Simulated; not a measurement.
**Molecular dynamics of H-capped ZnSe nanowire along [110] (30 atoms)**

How do the atoms of H-capped ZnSe nanowire along [110] (30 atoms) move, and what local order do they keep?

Method: Kohn-Sham DFT, PBE, PAW (set soft_2), plane waves.

**1. Starting point**

The cell holds 30 atoms: 8 Zn, 6 Se and 16 H. Its edges and angles: a = 16.458 Å, b = 15.539 Å, c = 8.016 Å, α = 90.0°, β = 90.0°, γ = 90.0°. It derives from ZnSe (zinc-blende). Square section of size parameter 3.53 Å cut from zinc-blende ZnSe (a = 5.668 Å) along [110], 2 periods, broken bonds capped with H, 9 Å of vacuum. Regions: wire, 14 atoms (8 Zn and 6 Se); hydrogen, 16 atoms (16 H). Vacuum lies along a and b. The structure repeats along c.

Before any run, some limits are plain. Caps of real hydrogen don't mimic the fractional bonds of a polar compound, so surface states and strained caps may belong to the model.

**2. Dynamics at 600 K**

A Langevin thermostat couples each atom to a heat bath, at the price of damped dynamics. The time step is 0.5 fs, short enough for the stretching of bonds to hydrogen.

File input.yaml:

```yaml
crystal:
  lattice:
    - [16.45779, 0.0, 0.0]
    - [0.0, 15.53902, 0.0]
    - [0.0, 0.0, 8.01576]
  atoms:
    - { symbol: Zn, position: [0.49923, 0.36974, 0.24856] }
    - { symbol: Se, position: [0.58459, 0.37093, 0.99805] }
    - { symbol: Zn, position: [0.49936, 0.36928, 0.75443] }
    - { symbol: Se, position: [0.58667, 0.37021, 0.50086] }
    - { symbol: Zn, position: [0.32714, 0.50058, 0.99484] }
    - { symbol: Se, position: [0.41316, 0.49907, 0.24853] }
    - { symbol: Zn, position: [0.49861, 0.62973, 0.24679] }
    - { symbol: Se, position: [0.58601, 0.62858, 0.99759] }
    - { symbol: Zn, position: [0.32932, 0.49911, 0.49969] }
    - { symbol: Se, position: [0.41423, 0.50088, 0.75052] }
    - { symbol: Zn, position: [0.50033, 0.62866, 0.74778] }
    - { symbol: Se, position: [0.58524, 0.62767, 0.50168] }
    - { symbol: Zn, position: [0.67406, 0.4989, 0.00026] }
    - { symbol: Zn, position: [0.67201, 0.49979, 0.5002] }
    - { symbol: H, position: [0.44579, 0.29059, 0.24903] }
    - { symbol: H, position: [0.63888, 0.29389, 0.00155] }
    - { symbol: H, position: [0.44475, 0.29053, 0.74738] }
    - { symbol: H, position: [0.63991, 0.29356, 0.4969] }
    - { symbol: H, position: [0.27312, 0.42052, 0.00365] }
    - { symbol: H, position: [0.2733, 0.58149, 0.00333] }
    - { symbol: H, position: [0.44499, 0.70858, 0.24951] }
    - { symbol: H, position: [0.63739, 0.70651, 0.00026] }
    - { symbol: H, position: [0.27316, 0.58117, 0.50088] }
    - { symbol: H, position: [0.27307, 0.41715, 0.50232] }
    - { symbol: H, position: [0.44333, 0.71163, 0.75087] }
    - { symbol: H, position: [0.63673, 0.70398, 0.49778] }
    - { symbol: H, position: [0.72694, 0.50175, 0.15912] }
    - { symbol: H, position: [0.72519, 0.50107, 0.84812] }
    - { symbol: H, position: [0.72483, 0.50089, 0.34269] }
    - { symbol: H, position: [0.72468, 0.5029, 0.65816] }
kpoints:
  mp_grid: { grid: [1, 1, 1] }
hamiltonian:
  xc: pbe
scf:
  occupations: { method: gaussian, width: 0.05 }
output:
  forces: true
md:
  timestep: 0.5
  n_steps: 47
  ensemble: nvt_langevin
  temperature: 600
  initial_velocities: maxwell_boltzmann
  seed: 114
```

The run is started by

```console
$ dft run input.yaml --threads 4 --pin off --max-ram 8192MiB --backend cpu --events-out ev --progress --plain --runs-dir out
```

Numbers of over 12 decimals in the logs are rounded to 6 here.

The log of the run:

```text
Warning: md: disabling space-group detection — thermal motion breaks the input geometry's symmetry, so no spatial operation reduces the k-mesh or symmetrises the density; time reversal is kept, so that k and −k are solved as one point where they differ and the mesh holds both, and exact exchange and, on two spinor components, a DFT+U term hold to it where the run has them: [...]
Engine: dft, x86_64-unknown-linux-gnu
Pseudopotentials: kind: paw
Pseudopotential: Zn, paw, valence charge 12, recommended cutoff 420 eV (normal), Zn.paw
Pseudopotential: Se, paw, valence charge 16, recommended cutoff 420 eV (normal), Se.paw
Pseudopotential: H, paw, valence charge 1, recommended cutoff 420 eV (normal), H.paw
[... 5 lines on functional and potentials left out ...]
Crystal: 30 atoms, lattice volume = 2049.934 Å³
Basis set: ecut = 420 eV, 40203 PW (Γ), exchange–correlation on 240×216×108 points (8 copies of the dense FFT grid, shifted against one another)
Bands: 134, of which v1, the nominal top of the filled ones, is band 104 counted from 1 (103 counted from 0)
Symmetry: 1 space group operations
k-points: 1
[... 7 lines on functional and potentials left out ...]
Initial density: superposition of atomic densities (neutral atoms: chi_scale 0, normalization atom), corrected by the library's trained network
Initial wavefunctions: pseudopotential atomic-orbital guess
Functional: x = pbe(κ = 0.804, μ = 0.219515), c = pbe(β = 0.066725)
SCF iter   1: F=—  HF=-59612.906515 eV  |F-HF|=—  |Δ(HF+E_count)|=         —  Δρ=4.25e-3  dr2=1.25e0  ethr=1.77e-3  ⟨swp⟩=7.0  Hψ=611  notcnv=0  defer=17
preconditioner: auto → Resta (q_TF=auto, 1.863 Å⁻¹)  ε∞=1.9  [insulator: Δε(μ)=0.302 eV  Ē_g=10.296 eV  σ=0.050 eV  W_gap=1.00  n_scr=232 (ndim 8)  ℏωp=10.0 eV  f_vac=0.742  D(μ)=0.01/eV (n_scr^D=0)  ε∞_Penn≈1.9  vacuum switching on, ρ_ref=7.7e-3 e/Å³]
SCF iter   2: F=—  HF=-59612.618859 eV  |F-HF|=—  |Δ(HF+E_count)|=   2.88e-1  Δρ=5.10e-3  dr2=1.53e0  ethr=5.99e-4  ⟨swp⟩=3.0  Hψ=234  notcnv=0  defer=24
SCF iter   3: F=—  HF=-59613.059175 eV  |F-HF|=—  |Δ(HF+E_count)|=   4.40e-1  Δρ=9.53e-3  dr2=5.16e0  ethr=5.99e-4  ⟨swp⟩=2.0  Hψ=172  notcnv=0  defer=24  recentre
SCF iter   4: F=—  HF=-59612.600751 eV  |F-HF|=—  |Δ(HF+E_count)|=   4.58e-1  Δρ=2.78e-3  dr2=5.18e-1  ethr=5.99e-4  ⟨swp⟩=2.0  Hψ=127  notcnv=0  defer=24
SCF iter   5: F=—  HF=-59612.560505 eV  |F-HF|=—  |Δ(HF+E_count)|=   4.02e-2  Δρ=1.94e-3  dr2=1.99e-1  ethr=2.49e-4  ⟨swp⟩=1.0  Hψ=155  notcnv=0  defer=24
SCF iter   6: F=—  HF=-59612.629786 eV  |F-HF|=—  |Δ(HF+E_count)|=   6.93e-2  Δρ=5.39e-3  dr2=1.78e0  ethr=9.57e-5  ⟨swp⟩=2.0  Hψ=151  notcnv=0  defer=24  recentre
SCF iter   7: F=—  HF=-59612.561737 eV  |F-HF|=—  |Δ(HF+E_count)|=   6.80e-2  Δρ=1.39e-3  dr2=1.10e-1  ethr=9.57e-5  ⟨swp⟩=2.0  Hψ=121  notcnv=0  defer=24
SCF iter   8: F=—  HF=-59612.558852 eV  |F-HF|=—  |Δ(HF+E_count)|=   2.89e-3  Δρ=3.95e-4  dr2=8.79e-3  ethr=5.27e-5  ⟨swp⟩=1.0  Hψ=155  notcnv=0  defer=24
SCF iter   9: F=—  HF=-59612.558590 eV  |F-HF|=—  |Δ(HF+E_count)|=   2.61e-4  Δρ=2.23e-4  dr2=2.97e-3  ethr=4.23e-6  ⟨swp⟩=1.0  Hψ=110  notcnv=0  defer=24
SCF iter  10: F=—  HF=-59612.558467 eV  |F-HF|=—  |Δ(HF+E_count)|=   1.23e-4  Δρ=6.62e-5  dr2=2.69e-4  ethr=1.43e-6  ⟨swp⟩=1.0  Hψ=110  notcnv=0  defer=24
SCF iter  11: F=—  HF=-59612.558454 eV  |F-HF|=—  |Δ(HF+E_count)|=   1.30e-5  Δρ=1.17e-5  dr2=5.14e-6  ethr=1.29e-7  ⟨swp⟩=2.0  Hψ=111  notcnv=0  defer=24
SCF iter  12: F=—  HF=-59612.558616 eV  |F-HF|=—  |Δ(HF+E_count)|=   1.62e-4  Δρ=7.53e-6  dr2=2.50e-6  ethr=2.47e-9  ⟨swp⟩=2.0  Hψ=174  notcnv=0  defer=24
SCF iter  13: F=—  HF=-59612.558617 eV  |F-HF|=—  |Δ(HF+E_count)|=   5.80e-7  Δρ=4.71e-6  dr2=1.07e-6  ethr=1.20e-9  ⟨swp⟩=2.0  Hψ=154  notcnv=0  defer=24
SCF iter  14: F=—  HF=-59612.558617 eV  |F-HF|=—  |Δ(HF+E_count)|=   4.33e-8  Δρ=1.16e-6  dr2=4.46e-8  ethr=5.13e-10  ⟨swp⟩=1.0  Hψ=110  notcnv=0  defer=24
SCF iter  15: F=-59612.558617 eV  HF=-59612.558617 eV  |F-HF|=5.60e-9  |Δ(HF+E_count)|=   2.44e-8  Δρ=5.14e-7  dr2=5.97e-9  ethr=1.44e-11  ⟨swp⟩=4.0  Hψ=399  notcnv=0
SCF 1 converged in 15 iterations: F = -59612.558617 eV  dr2 = 5.97e-9
  greatest PAW one-centre occupation: 1.000 electrons in one spin orbital (limit 2), on the Se atom at site 11 (counted from 0), in its partial waves of l = 2
md step     0: t =     0.00 fs  T =   580.0 K  F+E_penalty+E_count = -59612.55861688 eV  E_kin = 2.249124 eV  (15 SCF iters)
[... from here on, the SCF cycles and remarks between the steps are left out ...]
md step     1: t =     0.50 fs  T =   575.5 K  F+E_penalty+E_count = -59612.54416158 eV  E_kin = 2.231540 eV  (11 SCF iters)
md step     2: t =     1.00 fs  T =   556.2 K  F+E_penalty+E_count = -59612.54022392 eV  E_kin = 2.156680 eV  (11 SCF iters)
md step     3: t =     1.50 fs  T =   554.7 K  F+E_penalty+E_count = -59612.55743577 eV  E_kin = 2.150982 eV  (11 SCF iters)
md step     4: t =     2.00 fs  T =   566.4 K  F+E_penalty+E_count = -59612.60773430 eV  E_kin = 2.196431 eV  (11 SCF iters)
md step     5: t =     2.50 fs  T =   591.9 K  F+E_penalty+E_count = -59612.68955718 eV  E_kin = 2.295291 eV  (7 SCF iters)
md step     6: t =     3.00 fs  T =   626.4 K  F+E_penalty+E_count = -59612.80008120 eV  E_kin = 2.429202 eV  (8 SCF iters)
md step     7: t =     3.50 fs  T =   649.4 K  F+E_penalty+E_count = -59612.93325170 eV  E_kin = 2.518404 eV  (6 SCF iters)
md step     8: t =     4.00 fs  T =   694.9 K  F+E_penalty+E_count = -59613.07988560 eV  E_kin = 2.694657 eV  (8 SCF iters)
md step     9: t =     4.50 fs  T =   732.0 K  F+E_penalty+E_count = -59613.23796047 eV  E_kin = 2.838607 eV  (7 SCF iters)
md step    10: t =     5.00 fs  T =   756.4 K  F+E_penalty+E_count = -59613.39775935 eV  E_kin = 2.933245 eV  (13 SCF iters)
md step    11: t =     5.50 fs  T =   796.6 K  F+E_penalty+E_count = -59613.54212887 eV  E_kin = 3.088892 eV  (7 SCF iters)
md step    12: t =     6.00 fs  T =   807.9 K  F+E_penalty+E_count = -59613.64434550 eV  E_kin = 3.132734 eV  (6 SCF iters)
md step    13: t =     6.50 fs  T =   804.9 K  F+E_penalty+E_count = -59613.66743283 eV  E_kin = 3.121151 eV  (6 SCF iters)
md step    14: t =     7.00 fs  T =   782.9 K  F+E_penalty+E_count = -59613.57197353 eV  E_kin = 3.035813 eV  (10 SCF iters)
md step    15: t =     7.50 fs  T =   721.8 K  F+E_penalty+E_count = -59613.34938664 eV  E_kin = 2.798933 eV  (13 SCF iters)
md step    16: t =     8.00 fs  T =   656.6 K  F+E_penalty+E_count = -59613.07291310 eV  E_kin = 2.546273 eV  (14 SCF iters)
md step    17: t =     8.50 fs  T =   627.4 K  F+E_penalty+E_count = -59612.91159489 eV  E_kin = 2.432922 eV  (12 SCF iters)
md step    18: t =     9.00 fs  T =   626.0 K  F+E_penalty+E_count = -59612.95553525 eV  E_kin = 2.427386 eV  (10 SCF iters)
md step    19: t =     9.50 fs  T =   657.9 K  F+E_penalty+E_count = -59613.07784255 eV  E_kin = 2.551100 eV  (10 SCF iters)
md step    20: t =    10.00 fs  T =   675.4 K  F+E_penalty+E_count = -59613.13277282 eV  E_kin = 2.619093 eV  (18 SCF iters)
md step    21: t =    10.50 fs  T =   680.3 K  F+E_penalty+E_count = -59613.09890754 eV  E_kin = 2.638182 eV  (12 SCF iters)
md step    22: t =    11.00 fs  T =   672.6 K  F+E_penalty+E_count = -59613.01592777 eV  E_kin = 2.608184 eV  (12 SCF iters)
md step    23: t =    11.50 fs  T =   643.0 K  F+E_penalty+E_count = -59612.92352582 eV  E_kin = 2.493299 eV  (10 SCF iters)
[...]
md step    40: t =    20.00 fs  T =   692.4 K  F+E_penalty+E_count = -59613.01262076 eV  E_kin = 2.685153 eV  (20 SCF iters)
md step    41: t =    20.50 fs  T =   675.2 K  F+E_penalty+E_count = -59613.00693157 eV  E_kin = 2.618263 eV  (12 SCF iters)
md step    42: t =    21.00 fs  T =   671.2 K  F+E_penalty+E_count = -59612.98534349 eV  E_kin = 2.602878 eV  (12 SCF iters)
md step    43: t =    21.50 fs  T =   663.4 K  F+E_penalty+E_count = -59612.95589605 eV  E_kin = 2.572644 eV  (11 SCF iters)
md step    44: t =    22.00 fs  T =   651.6 K  F+E_penalty+E_count = -59612.92699265 eV  E_kin = 2.526638 eV  (13 SCF iters)
md step    45: t =    22.50 fs  T =   654.0 K  F+E_penalty+E_count = -59612.91322767 eV  E_kin = 2.535917 eV  (11 SCF iters)
md step    46: t =    23.00 fs  T =   638.1 K  F+E_penalty+E_count = -59612.92262544 eV  E_kin = 2.474304 eV  (12 SCF iters)
md step    47: t =    23.50 fs  T =   642.1 K  F+E_penalty+E_count = -59612.94485121 eV  E_kin = 2.489913 eV  (24 SCF iters)
SCF converged after 24 iterations
Free energy (F): -59612.944851 eV
Harris-Foulkes:  -59612.944851 eV  (|F-HF|=3.04e-8)
Internal energy: -59612.902621 eV  (E = F + TS)
E sigma→0 (E₀):  -59612.923736 eV
Entropy (-TS):   -0.042231 eV (-1.408 meV/atom)
Fermi energy:    -3.267940 eV
--- Per-component energies (eV) ---
  E_band       = -4410.214992
  E_kinetic    = 1970.151639
  E_local      = -114229.441170  (includes V_loc(G=0)·N_el)
  E_nonlocal   = 1340.655874
  E_hartree    = 54761.021363
  E_xc         = -1862.095036
  E_vxc        = -1182.946010  (∫ρ·V_xc dr)
  E_paw        = -26075.301801  (= ΣΔE_a)
  E_vpaw       = -1830.644727  (= ΣTr[D̂ρ^β])
  E_aug_tail   = -0.025098  (compensation charges beyond the density's cutoff)
  E_ewald      = 24482.131608
  E_smearing   = -0.042231  (= −TS)
  E_closure    = 0.000000  (closes the sum)
  Σ components = -59612.944851   (vs F -59612.944851, Δ=0.00e0)
--- Forces (eV/Å), atoms counted from 1 ---
  atom   1  Zn    -1.07027282    -1.72935327     0.36550396
  atom   2  Se     1.06464935    -0.27062217    -0.27122901
  atom   3  Zn    -0.53337198     0.27914643    -0.28101171
  atom   4  Se     0.19600287    -0.18644070     0.16553822
  atom   5  Zn     1.15990463    -0.63045628     0.59742552
  atom   6  Se     0.14228779    -0.08695924    -0.17538181
  atom   7  Zn    -0.72884650     0.52279471     0.20697044
  atom   8  Se     1.30339969    -1.13721745    -0.28113525
  atom   9  Zn    -0.14258437     0.21726794     0.00477564
  atom  10  Se     0.62798547     0.67317530     0.11827068
  atom  11  Zn    -0.78822121    -0.10913299    -0.68386014
  atom  12  Se     0.34431033     1.76915719     0.85251232
  atom  13  Zn    -0.07705765     0.28040504    -0.58962987
  atom  14  Zn     1.29158549     0.10476143     0.05698988
[...]
atom  29  H     -0.36335801     0.11360672     0.14689504
  atom  30  H      0.29210975     0.02296753     0.75984056
  max |Σ_I F_I| component: 7.77e-5 eV/Å
--- MD trajectory: 47 steps, t = 0.0 → 23.5 fs ---
  final state: T = 642.1 K   F+E_penalty+E_count = -59612.94485121 eV   E_kin = 2.489913 eV
```

Elapsed: 9.3 min, on 4 threads of AMD EPYC 7R43, shared host; peak memory 1.6 GiB; 29 min of CPU time.

The program notes that it switched symmetry off.

The trajectory, sampled:

| time (fs) | T (K) | potential (meV/atom) |
| --- | --- | --- |
| 0.0 | 580 | 0.0 |
| 1.5 | 555 | 0.0 |
| 3.0 | 626 | -8.0 |
| 4.5 | 732 | -22.6 |
| 6.5 | 805 | -37.0 |
| 8.0 | 657 | -17.1 |
| 9.5 | 658 | -17.3 |
| 11.0 | 673 | -15.2 |
| 12.5 | 593 | -7.4 |
| 14.0 | 521 | 0.4 |
| 15.5 | 501 | 4.9 |
| 17.0 | 593 | -7.1 |
| 19.0 | 641 | -13.8 |
| 20.5 | 675 | -14.9 |
| 22.0 | 652 | -12.3 |
| 23.5 | 642 | -12.9 |

Mean square displacement from the first frame to the last: Zn 0.012 Å², Se 0.0068 Å², H 0.38 Å².

Positions (Å) and forces (eV/Å) at 23.5 fs:

```xyz
30
Lattice="16.458 0.000 0.000 0.000 15.539 0.000 0.000 0.000 8.016" Properties=species:S:1:pos:R:3:forces:R:3 pbc="T T T"
Zn    8.175    5.766    1.943   -1.070   -1.729    0.365
Se    9.596    5.825    8.002    1.065   -0.271   -0.271
Zn    8.248    5.786    6.041   -0.533    0.279   -0.281
Se    9.769    5.783    3.995    0.196   -0.186    0.166
Zn    5.330    7.732    8.055    1.160   -0.630    0.597
Se    6.861    7.756    2.010    0.142   -0.087   -0.175
Zn    8.205    9.679    1.929   -0.729    0.523    0.207
Se    9.612    9.710    7.990    1.303   -1.137   -0.281
Zn    5.418    7.692    4.037   -0.143    0.217    0.005
Se    6.870    7.734    6.006    0.628    0.673    0.118
Zn    8.130    9.878    6.082   -0.788   -0.109   -0.684
Se    9.663    9.710    3.938    0.344    1.769    0.853
Zn   11.116    7.715   -0.022   -0.077    0.280   -0.590
Zn   10.905    7.789    4.069    1.292    0.105    0.057
H     7.804    4.163    2.122    0.197    1.001   -0.083
H    10.332    4.541   -0.325   -0.191    0.449    0.383
H     7.554    4.479    5.932   -0.301   -0.961   -0.149
H    11.107    5.166    4.151   -0.015   -0.396   -0.058
H     4.426    6.573   -0.123   -0.704   -1.087    0.213
H     4.792    8.930   -0.553   -0.602    1.860   -0.511
H     8.129   11.206    1.920   -0.308    0.461    0.064
H    10.709   10.676    0.116    0.074    0.383    0.058
H     4.277    8.704    3.984   -0.266    0.391   -0.212
H     5.125    6.235    4.368   -0.065   -0.825    0.017
H     7.554   11.289    6.235   -0.028    0.233   -0.139
H    10.408   11.091    4.072   -0.499   -1.394   -0.276
H    12.234    7.536    1.344    0.616   -0.023    0.547
H    12.817    7.506    6.462   -0.627    0.076   -0.846
H    12.528    7.483    2.119   -0.363    0.114    0.147
H    12.565    7.522    5.657    0.292    0.023    0.760
```

Table of mean square displacement by time lag:

| time lag (fs) | H (Å²) | Se (Å²) | Zn (Å²) |
| --- | --- | --- | --- |
| 0.50 | 3.8e-4 | 1.4e-5 | 2.9e-5 |
| 1.00 | 0.00152 | 5.6e-5 | 1.2e-4 |
| 1.50 | 0.00339 | 1.3e-4 | 2.6e-4 |
| 2.00 | 0.00596 | 2.3e-4 | 4.7e-4 |
| 2.50 | 0.00918 | 3.6e-4 | 7.4e-4 |
| 3.00 | 0.0130 | 5.2e-4 | 0.00107 |
| 3.50 | 0.0174 | 7.1e-4 | 0.00146 |
| 4.00 | 0.0222 | 9.2e-4 | 0.00190 |
| 4.50 | 0.0274 | 0.00117 | 0.00241 |
| 5.00 | 0.0329 | 0.00144 | 0.00298 |
| 5.50 | 0.0387 | 0.00174 | 0.00359 |
| 6.00 | 0.0447 | 0.00206 | 0.00427 |
| 6.50 | 0.0508 | 0.00240 | 0.00499 |
| 7.00 | 0.0569 | 0.00276 | 0.00577 |
| 7.50 | 0.0629 | 0.00315 | 0.00660 |
| 8.00 | 0.0689 | 0.00356 | 0.00748 |
| 8.50 | 0.0749 | 0.00399 | 0.00841 |
| 9.00 | 0.0807 | 0.00444 | 0.00940 |
| 9.50 | 0.0865 | 0.00492 | 0.0104 |
| 10.00 | 0.0922 | 0.00542 | 0.0115 |
| 10.50 | 0.0979 | 0.00595 | 0.0127 |
| 11.00 | 0.104 | 0.00651 | 0.0139 |
| 11.50 | 0.109 | 0.00709 | 0.0152 |
| 12.00 | 0.115 | 0.00770 | 0.0165 |

The drift taken off is the plain mean over atoms, not the centre of mass, so with hydrogen in the cell the heavy atoms' values at short lags are too large.

Over the second half of 24 fs the temperature averages 603 K with swings of 63 K r.m.s. From first frame to last H has the largest mean square displacement, 0.38 Å² at the end; the farthest move is 0.98 Å. The run spans 0.02 ps, too short for its means to be equilibrium values.

**3. Local order late in the run**

The g(r) is a mean over the second half.

Mean of 13 frames; normalised to the volume that the atoms fill. g(r), total and by pair (bins of 0.2 Å):

| r (Å) | total | H-H | H-Zn | H-Se | Zn-Zn | Zn-Se | Se-Se |
| --- | --- | --- | --- | --- | --- | --- | --- |
| 0.60 | 0.11 | 0.39 | 0.00 | 0.00 | 0.00 | 0.00 | 0.00 |
| 0.80 | 0.77 | 2.69 | 0.00 | 0.00 | 0.00 | 0.00 | 0.00 |
| 1.00 | 0.52 | 1.83 | 0.00 | 0.00 | 0.00 | 0.00 | 0.00 |
| 1.20 | 0.19 | 0.66 | 0.00 | 0.00 | 0.00 | 0.00 | 0.00 |
| 1.40 | 1.36 | 0.00 | 1.55 | 4.31 | 0.00 | 0.00 | 0.00 |
| 1.60 | 1.92 | 0.00 | 5.79 | 1.29 | 0.00 | 0.00 | 0.00 |
| 1.80 | 0.11 | 0.00 | 0.39 | 0.00 | 0.00 | 0.00 | 0.00 |
| 2.00 | 0.14 | 0.00 | 0.50 | 0.00 | 0.00 | 0.00 | 0.00 |
| 2.20 | 0.34 | 0.00 | 1.08 | 0.00 | 0.00 | 0.27 | 0.00 |
| 2.40 | 1.84 | 0.18 | 0.38 | 0.00 | 0.00 | 15.79 | 0.00 |
| 2.60 | 0.68 | 0.33 | 0.45 | 0.00 | 0.00 | 4.34 | 0.00 |
| 2.80 | 0.26 | 0.30 | 0.32 | 0.37 | 0.00 | 0.00 | 0.00 |
| 3.00 | 0.42 | 0.14 | 0.75 | 0.76 | 0.00 | 0.00 | 0.00 |
| 3.20 | 0.88 | 0.40 | 1.28 | 1.89 | 0.00 | 0.00 | 0.00 |
| 3.40 | 0.82 | 0.82 | 0.69 | 1.82 | 0.00 | 0.00 | 0.00 |
| 3.60 | 0.67 | 1.05 | 0.23 | 1.43 | 0.00 | 0.00 | 0.00 |
| 3.80 | 0.67 | 1.20 | 0.29 | 0.78 | 0.70 | 0.00 | 0.67 |
| 4.00 | 2.26 | 1.25 | 0.48 | 1.02 | 12.90 | 0.00 | 15.80 |
| 4.20 | 0.95 | 1.11 | 1.23 | 0.91 | 1.24 | 0.00 | 0.00 |
| 4.40 | 0.70 | 0.81 | 0.93 | 0.94 | 0.00 | 0.07 | 0.00 |
| 4.60 | 1.07 | 0.52 | 1.02 | 0.20 | 0.00 | 5.57 | 0.00 |
| 4.80 | 0.67 | 0.29 | 0.76 | 0.11 | 0.00 | 3.31 | 0.00 |
| 5.00 | 0.33 | 0.21 | 0.63 | 0.45 | 0.00 | 0.00 | 0.00 |
| 5.20 | 0.48 | 0.06 | 0.67 | 1.30 | 0.00 | 0.00 | 0.00 |
| 5.40 | 0.48 | 0.11 | 0.94 | 0.83 | 0.07 | 0.00 | 0.00 |
| 5.60 | 0.35 | 0.26 | 0.25 | 0.20 | 1.06 | 0.00 | 2.07 |
| 5.80 | 0.28 | 0.20 | 0.49 | 0.22 | 0.59 | 0.00 | 0.00 |
| 6.00 | 0.49 | 0.30 | 0.84 | 0.66 | 0.00 | 0.25 | 0.00 |

(Continued in part 2 of 2.)

[Logs are printed without paths, hosts, clocks, repeated set-up lines and the standing remarks that a program may print on its own settings, such as how far it seeks lower states.]

[Hosts, paths, dates, database ids (printed as entryN), source tags and the programs' standing remarks are cut or masked in the printed files.]
